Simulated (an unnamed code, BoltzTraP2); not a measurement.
# Carriers in CuAgI2 (invented, CuAu-ordered zincblende type)

Wanted: the gap, valleys, effective masses and constant-relaxation-time transport of CuAgI2 (invented, CuAu-ordered zincblende type).

Main program and level: unnamed code; DFT PBE, scalar-relativistic, plane waves, PAW.

## 1. Set-up

Symmetry: P-4m2, No. 115, tetragonal system. Conventional cell: a = 4.581 Å, b = 4.581 Å, c = 6.478 Å, α = 90.00°, β = 90.00°, γ = 90.00°. Nearest to Cu lie 4 I at 2.81 Å. Nearest to Ag lie 4 I at 2.81 Å. Nearest to I lie 2 Cu at 2.81 Å and 2 Ag at 2.81 Å. Farther neighbours and most contacts between anions are not listed.

## 2. A first look on a coarse mesh

A cheap first run: it tells metal from semiconductor and sets the mesh and the occupations of what follows.

File input.yaml:

```yaml
crystal:
  lattice:
    - [4.58055, 0.0, 0.0]
    - [0.0, 4.58055, 0.0]
    - [0.0, 0.0, 6.47787]
  atoms:
    - { symbol: Cu, position: [0.0, 0.0, 0.0] }
    - { symbol: Ag, position: [0.5, 0.5, 0.5] }
    - { symbol: I, position: [0.0, 0.5, 0.25] }
    - { symbol: I, position: [0.5, 0.0, 0.75] }
kpoints:
  mp_grid: { grid: [4, 4, 4] }
hamiltonian:
  xc: pbe
scf:
  occupations: { method: gaussian, width: 0.1 }
output:
  forces: true
  stress: true
  eigenvalues: true
```

Started as:

```bash
$ dft run input.yaml --threads 2 --pin off --max-ram 5120MiB --backend cpu --events-out ev --progress --plain --runs-dir out
```

Numbers of over 12 decimals in the logs are rounded to 6 here.

The log of the run:

```text
Engine: dft, aarch64-unknown-linux-gnu
Pseudopotentials: kind: paw
Pseudopotential: Cu, paw, valence charge 19, recommended cutoff 420 eV (normal), Cu.paw
Pseudopotential: Ag, paw, valence charge 19, recommended cutoff 420 eV (normal), Ag.paw
Pseudopotential: I, paw, valence charge 17, recommended cutoff 420 eV (normal), I.paw
Functional definition: PBE
  parameter kappa = 0.804
  parameter beta = 0.066725
  exchange = pbe_x(kappa = kappa, mu = beta*pi^2/3)
  correlation = pbe_c(beta = beta)
Crystal: 4 atoms, lattice volume = 135.915 Å³
Basis set: ecut = 420 eV, 2701 PW (Γ), exchange–correlation on 64×64×90 points (8 copies of the dense FFT grid, shifted against one another)
Bands: 44, of which v1, the nominal top of the filled ones, is band 36 counted from 1 (35 counted from 0)
Symmetry: 8 space group operations
Space group: P-4m2 (ITA 115), of the structure as read, at distance tolerance 5.1e-5 Å
k-points: 18 of 64 (time reversal used)
Non-local potential: Cu, projectors of the file, l = 0: 3, l = 1: 2, l = 2: 3, l = 3: 1
Non-local potential: Ag, projectors of the file, l = 0: 3, l = 1: 2, l = 2: 2, l = 3: 1
Non-local potential: I, projectors of the file, l = 0: 2, l = 1: 2, l = 2: 2, l = 3: 2
PAW form: soft (Blöchl's): semilocal exchange-correlation on the pseudo side does not see the compensation charge
PAW one-centre angular grid: Cu, 590 points (default); XC on 64 Gauss nodes
PAW one-centre angular grid: Ag, 590 points (default); XC on 64 Gauss nodes
PAW one-centre angular grid: I, 590 points (default); XC on 64 Gauss nodes
Initial density: superposition of atomic densities (neutral atoms: chi_scale 0, normalization atom), corrected by the library's trained network
Initial wavefunctions: pseudopotential atomic-orbital guess
Functional: x = pbe(κ = 0.804, μ = 0.219515), c = pbe(β = 0.066725)
SCF iter   1: F=—  HF=-29242.127064 eV  |F-HF|=—  |Δ(HF+E_count)|=         —  Δρ=1.03e-3  dr2=1.81e-3  ethr=1.77e-3  ⟨swp⟩=8.7  Hψ=3542  notcnv=0  defer=1
preconditioner: auto → Resta (q_TF=auto, 2.454 Å⁻¹)  ε∞=5.6  [insulator: Δε(μ)=0.943 eV  Ē_g=8.885 eV  σ=0.100 eV  W_gap=1.00  n_scr=36 (ndim 8)  ℏωp=19.1 eV  f_vac=0.229  D(μ)=0.00/eV (n_scr^D=0)  ε∞_Penn≈5.6]
SCF iter   2: F=—  HF=-29242.127762 eV  |F-HF|=—  |Δ(HF+E_count)|=   6.98e-4  Δρ=9.73e-4  dr2=9.98e-4  ethr=2.52e-6  ⟨swp⟩=2.6  Hψ=1506  notcnv=0  defer=1
SCF iter   3: F=—  HF=-29242.127676 eV  |F-HF|=—  |Δ(HF+E_count)|=   8.64e-5  Δρ=4.53e-4  dr2=4.20e-4  ethr=1.39e-6  ⟨swp⟩=2.2  Hψ=1366  notcnv=0
automatic band count: iteration 3 solves 43 bands in place of 44: the levels show a gap, and the empty bands left out lie too high to hold charge; the band table lists the bands solved (type scf.n_extra_bands for more)
SCF iter   4: F=—  HF=-29242.127686 eV  |F-HF|=—  |Δ(HF+E_count)|=   1.03e-5  Δρ=2.14e-4  dr2=7.99e-5  ethr=5.83e-7  ⟨swp⟩=2.0  Hψ=1026  notcnv=0
SCF iter   5: F=—  HF=-29242.127697 eV  |F-HF|=—  |Δ(HF+E_count)|=   1.13e-5  Δρ=8.41e-5  dr2=1.08e-5  ethr=1.11e-7  ⟨swp⟩=2.0  Hψ=1030  notcnv=0
SCF iter   6: F=—  HF=-29242.127708 eV  |F-HF|=—  |Δ(HF+E_count)|=   1.09e-5  Δρ=4.27e-5  dr2=3.30e-6  ethr=1.50e-8  ⟨swp⟩=2.0  Hψ=975  notcnv=0
SCF iter   7: F=—  HF=-29242.127714 eV  |F-HF|=—  |Δ(HF+E_count)|=   5.56e-6  Δρ=1.10e-5  dr2=2.47e-7  ethr=4.59e-9  ⟨swp⟩=2.0  Hψ=1062  notcnv=0
SCF iter   8: F=-29242.127714 eV  HF=-29242.127714 eV  |F-HF|=1.76e-8  |Δ(HF+E_count)|=   4.51e-7  Δρ=3.45e-6  dr2=2.53e-8  ethr=1.39e-10  ⟨swp⟩=10.1  Hψ=3655  notcnv=0
SCF 1 converged in 8 iterations: F = -29242.127714 eV  dr2 = 2.53e-8
  greatest PAW one-centre occupation: 1.000 electrons in one spin orbital (limit 2), on the Ag atom at site 1 (counted from 0), in its partial waves of l = 0
SCF converged after 8 iterations
Free energy (F): -29242.127714 eV
Harris-Foulkes:  -29242.127714 eV  (|F-HF|=1.76e-8)
Internal energy: -29242.127714 eV  (E = F + TS)
E sigma→0 (E₀):  -29242.127714 eV
Fermi energy:    6.802584 eV
--- Per-component energies (eV) ---
  E_band       = -1715.731497
  E_kinetic    = 1204.340930
  E_local      = -13578.155112  (includes V_loc(G=0)·N_el)
  E_nonlocal   = 309.557638
  E_hartree    = 6340.375820
  E_xc         = -524.933328
  E_vxc        = -600.062940  (∫ρ·V_xc dr)
  E_paw        = -15217.152116  (= ΣΔE_a)
  E_vpaw       = -1732.177384  (= ΣTr[D̂ρ^β])
  E_aug_tail   = 0.000561  (compensation charges beyond the density's cutoff)
  E_ewald      = -7776.162108
  E_smearing   = -0.000000  (= −TS)
  E_closure    = 0.000000  (closes the sum)
  Σ components = -29242.127714   (vs F -29242.127714, Δ=0.00e0)
--- Forces (eV/Å), atoms counted from 1 ---
  atom   1  Cu     0.00000000     0.00000000     0.00000000
  atom   2  Ag    -0.00000000     0.00000000     0.00000000
  atom   3  I      0.00000000     0.00000000    -0.83635532
  atom   4  I      0.00000000     0.00000000     0.83635532
  max |Σ_I F_I| component: 3.47e-18 eV/Å
--- Stress (GPa, compression-positive) ---
       -1.121504       0.000000      -0.000000
        0.000000      -1.121504       0.000000
       -0.000000       0.000000      -1.195206
  P = ⅓ Tr σ = -1.1461 GPa (-11.461 kbar)
--- Band table (eV; the first three rows and the last of 18) ---
  k-point 0: bands = [... 32 lower, 5.3305, 6.3256, 6.3322, 6.3322, 7.2632, 9.5865, 9.6032, 11.6338, ... 3 higher]
  k-point 1: bands = [... 32 lower, 5.3473, 5.9199, 6.1461, 6.1461, 8.1179, 9.6528, 9.7381, 11.0575, ... 3 higher]
  k-point 2: bands = [... 32 lower, 5.3952, 5.7144, 5.9240, 5.9240, 9.0903, 9.4396, 10.2281, 10.2570, ... 3 higher]
  k-point 17: bands = [... 32 lower, 5.3758, 5.3758, 5.5083, 5.5725, 10.1692, 10.8718, 11.1900, 11.1900, ... 3 higher]
```

Elapsed: 4.4 s, on 2 threads of Arm Neoverse V2, shared host; peak memory 0.41 GiB; 8.7 s of CPU time.

A gap read on the k-mesh alone can miss the band edges.

Numbers from this step:

```yaml
free_energy: -29242.1277 eV
pressure: -1.146 GPa
energy_per_atom: -7310.5319 eV
volume_per_atom: 33.98 Å³
vbm_k: 0, 0, 0
cbm_k: 0, 0, 0
gap_on_the_ground_state_mesh: 0.9309 eV
direct_gap_on_the_ground_state_mesh: 0.9309 eV
```

Force by atom:

```tsv
atom	x (eV/Å)	y (eV/Å)	z (eV/Å)	size
Cu1	0.000	0.000	0.000	0.000
Ag2	0.000	0.000	0.000	0.000
I3	0.000	0.000	-0.836	0.836
I4	0.000	0.000	0.836	0.836
```

The cell starts stretched (-1.1 GPa), and the mesh shows a gap of 0.93 eV.

## 3. Rough relaxation

The start is far from rest, so a rough relaxation on the coarse mesh comes first.

Edit input.yaml of step 2 so:

```diff
@@ -20 +20,6 @@
   eigenvalues: true
+relax:
+  adjacent_minimum: "off"
+  f_tol: 0.05
+  max_steps: 80
+  cell: { stress_tol: 0.5 }
```

The log of the run:

```text
[...]
Crystal: 4 atoms, lattice volume = 135.915 Å³
Basis set: ecut = 420 eV, 2701 PW (Γ), exchange–correlation on 64×64×90 points (8 copies of the dense FFT grid, shifted against one another)
Bands: 44, of which v1, the nominal top of the filled ones, is band 36 counted from 1 (35 counted from 0)
Symmetry: 8 space group operations
[...]
k-points: 18 of 64 (time reversal used)
[...]
SCF iter   1: F=—  HF=-29242.127064 eV  |F-HF|=—  |Δ(HF+E_count)|=         —  Δρ=1.03e-3  dr2=1.81e-3  ethr=1.77e-3  ⟨swp⟩=8.7  Hψ=3542  notcnv=0  defer=1
[...]
SCF iter   8: F=-29242.127714 eV  HF=-29242.127714 eV  |F-HF|=1.77e-8  |Δ(HF+E_count)|=   4.51e-7  Δρ=3.45e-6  dr2=2.53e-8  ethr=1.39e-10  ⟨swp⟩=10.9  Hψ=3807  notcnv=0
SCF 1 converged in 8 iterations: F = -29242.127714 eV  dr2 = 2.53e-8
[...]
relax step   1: F+E_penalty+E_count = -29242.12771424 eV  Δ(F+E_penalty+E_count) = +0.000e0 eV  max|allowed force component| = 8.364e-1 eV/Å  Δτ_max = 0.0000 Å  P = -1.146 GPa  Ω = 135.915 Å³  (8 SCF iters, dr2 threshold 1.00e-7 eV, accepted)
Crystal: 4 atoms, lattice volume = 131.924 Å³
Basis set: ecut = 420 eV, 2541 PW (Γ), exchange–correlation on 64×64×90 points (8 copies of the dense FFT grid, shifted against one another)
[...]
iter 1 solved again at ethr=2.84e-4 eV; its pass at ethr=3.10e-3 eV (dr2=2.05e-1 eV) is discarded
[...]
SCF iter   8: F=-29242.306203 eV  HF=-29242.306203 eV  |F-HF|=2.88e-7  |Δ(HF+E_count)|=   5.50e-6  Δρ=1.26e-5  dr2=3.49e-7  ethr=5.56e-10  ⟨swp⟩=10.3  Hψ=4107  notcnv=0
SCF 2 converged in 8 iterations: F = -29242.306203 eV  dr2 = 3.49e-7
relax step   2: F+E_penalty+E_count = -29242.30620308 eV  Δ(F+E_penalty+E_count) = -1.785e-1 eV  max|allowed force component| = 9.415e-2 eV/Å  Δτ_max = 0.1950 Å  P = -0.809 GPa  Ω = 131.924 Å³  energy of the carried Pulay correction = +8.852e-4 eV  (8 SCF iters, dr2 threshold 4.00e-7 eV, accepted)
Crystal: 4 atoms, lattice volume = 129.173 Å³
Basis set: ecut = 420 eV, 2493 PW (Γ), exchange–correlation on 64×64×90 points (8 copies of the dense FFT grid, shifted against one another)
[...]
SCF iter   7: F=-29242.318206 eV  HF=-29242.318206 eV  |F-HF|=1.02e-7  |Δ(HF+E_count)|=   5.77e-7  Δρ=5.98e-6  dr2=6.38e-8  ethr=5.56e-10  ⟨swp⟩=7.1  Hψ=3468  notcnv=0
SCF 3 converged in 7 iterations: F = -29242.318206 eV  dr2 = 6.38e-8
relax step   3: F+E_penalty+E_count = -29242.31820582 eV  Δ(F+E_penalty+E_count) = -1.200e-2 eV  max|allowed force component| = 4.345e-2 eV/Å  Δτ_max = 0.0115 Å  P = -0.216 GPa  Ω = 129.173 Å³  energy of the carried Pulay correction = +1.511e-3 eV  (7 SCF iters, dr2 threshold 4.00e-7 eV, accepted)
[...]
SCF iter   6: F=-29242.316589 eV  HF=-29242.316589 eV  |F-HF|=2.49e-9  |Δ(HF+E_count)|=   1.76e-8  Δρ=1.21e-6  dr2=1.80e-9  ethr=5.56e-12  ⟨swp⟩=5.1  Hψ=2705  notcnv=0
SCF 4 converged in 6 iterations: F = -29242.316589 eV  dr2 = 1.80e-9
relax step   4: F+E_penalty+E_count = -29242.31658948 eV  Δ(F+E_penalty+E_count) = +1.616e-3 eV  max|allowed force component| = 4.331e-2 eV/Å  Δτ_max = 0.0000 Å  P = -0.210 GPa  Ω = 129.173 Å³  stress off target by 2.80e-1 GPa  SCF on the basis re-selected at this cell (its energy is not comparable with the rows above)  (6 SCF iters)
basis re-selected at this cell: Δ(F+E_penalty+E_count) = +1.616e-3 eV, ΔP = +0.005 GPa vs the last step (what re-selecting the basis moved, of the pressure what is left beyond the Pulay correction that the steps carried, after the strain that the cell walked since its last selection, with what the two solves' SCF thresholds leave and, on support functions, any second-order correction that the steps lacked; it is no m [...]
SCF converged after 6 iterations
Free energy (F): -29242.316589 eV
[...]
Internal energy: -29242.316589 eV  (E = F + TS)
E sigma→0 (E₀):  -29242.316589 eV
Fermi energy:    7.501501 eV
[...]
--- Forces (eV/Å), atoms counted from 1 ---
  atom   1  Cu     0.00000000     0.00000000     0.00000000
  atom   2  Ag    -0.00000000     0.00000000     0.00000000
  atom   3  I     -0.00000000     0.00000000     0.04330705
  atom   4  I     -0.00000000     0.00000000    -0.04330705
  max |Σ_I F_I| component: 4.86e-17 eV/Å
--- Stress (GPa, compression-positive) ---
       -0.279818       0.000000       0.000000
        0.000000      -0.279818       0.000000
        0.000000       0.000000      -0.070927
  P = ⅓ Tr σ = -0.2102 GPa (-2.102 kbar)
--- Band table (eV; the first three rows and the last of 18) ---
  k-point 0: bands = [... 32 lower, 5.6749, 6.9888, 6.9888, 6.9930, 8.0019, 10.1927, 10.2190, 12.3139, ... 4 higher]
  k-point 1: bands = [... 32 lower, 5.7315, 6.5234, 6.7870, 6.7870, 8.8935, 10.2203, 10.3859, 11.7255, ... 4 higher]
  k-point 2: bands = [... 32 lower, 5.8208, 6.2353, 6.5564, 6.5564, 9.9235, 10.1732, 10.7470, 10.8406, ... 4 higher]
  k-point 17: bands = [... 32 lower, 5.6574, 5.6574, 5.9592, 5.9998, 11.1048, 11.6872, 11.8817, 11.8817, ... 4 higher]
--- Relaxed structure (3 steps of the walk, 3 accepted, 1 SCFs on fresh bases) ---
  F+E_penalty+E_count = -29242.31658948 eV   max|allowed force component| = 4.331e-2 eV/Å   (the final SCF, on the basis selected at the relaxed cell)
  cell:  # Å, volume = 129.1727 Å³
    - [4.494854, 0.0, 0]
    - [0.0, 4.494854, 0.0]
    - [0, 0.0, 6.393512]
  atoms:
    - { symbol: Cu, position: [0, 0.0, 0] }
    - { symbol: Ag, position: [0.5, 0.5, 0.5] }
    - { symbol: I, position: [0, 0.5, 0.221680] }
    - { symbol: I, position: [0.5, 0.0, 0.778320] }
```

Run time: 20 s. Hardware: 2 threads; peak memory 0.43 GiB; 40 s of CPU time.

The steps of the relaxation:

```tsv
step	energy less that of the first step (eV)	largest force component (eV/Å)	pressure (GPa)	volume (Å³)
1	0.0000	0.8364	-1.15	135.92
2	-0.1785	0.0941	-0.81	131.92
3	-0.1905	0.0434	-0.22	129.17
4*	-0.1889	0.0433	-0.21	129.17
```

Relaxation steps marked * repeat the geometry before them on a plane-wave basis chosen anew for their cell, so energy and pressure can jump there.

Forces are held to the 8 operations that the run works with; a distortion that breaks them can't arise in this run.

```tsv
conventional cell, symmetrised	before	after	change
a (Å)	4.581	4.495	-1.9 %
b (Å)	4.581	4.495	-1.9 %
c (Å)	6.478	6.394	-1.3 %
volume (Å³/atom)	33.98	32.29	-5.0 %
```

The atoms that moved most (Å, as changes of fractional coordinates times the final cell):

```tsv
atom	dx	dy	dz	length
I4	0.000	0.000	0.181	0.181
I3	0.000	0.000	-0.181	0.181
```

Final coordinates:

```xyz
4
Lattice="4.4949 0.0000 0.0000 0.0000 4.4949 0.0000 0.0000 0.0000 6.3935" Properties=species:S:1:pos:R:3 pbc="T T T"
Cu    0.0000    0.0000    0.0000
Ag    2.2474    2.2474    3.1968
I     0.0000    2.2474    1.4173
I     2.2474    0.0000    4.9762
```

This step gave:

| Property | Result |
| --- | --- |
| free energy | -29242.3166 eV |
| pressure | -0.2102 GPa |
| energy per atom | -7310.5791 eV |
| volume per atom | 32.29 Å³ |
| gap on the ground-state mesh | 1.009 eV |
| direct gap on the ground-state mesh | 1.009 eV |

The relaxation ends with a largest force component of 0.043 eV/Å and a pressure of -0.21 GPa.

[end of part 1 of 3]

[Launcher and loader lines and one remark on files are left out of these logs.]

[Logs are printed without paths, hosts, clocks, repeated set-up lines and the standing remarks that a program may print on its own settings, such as how far it seeks lower states.]

[Hosts, paths, dates, database ids (printed as entryN), source tags and the programs' standing remarks are cut or masked in the printed files.]
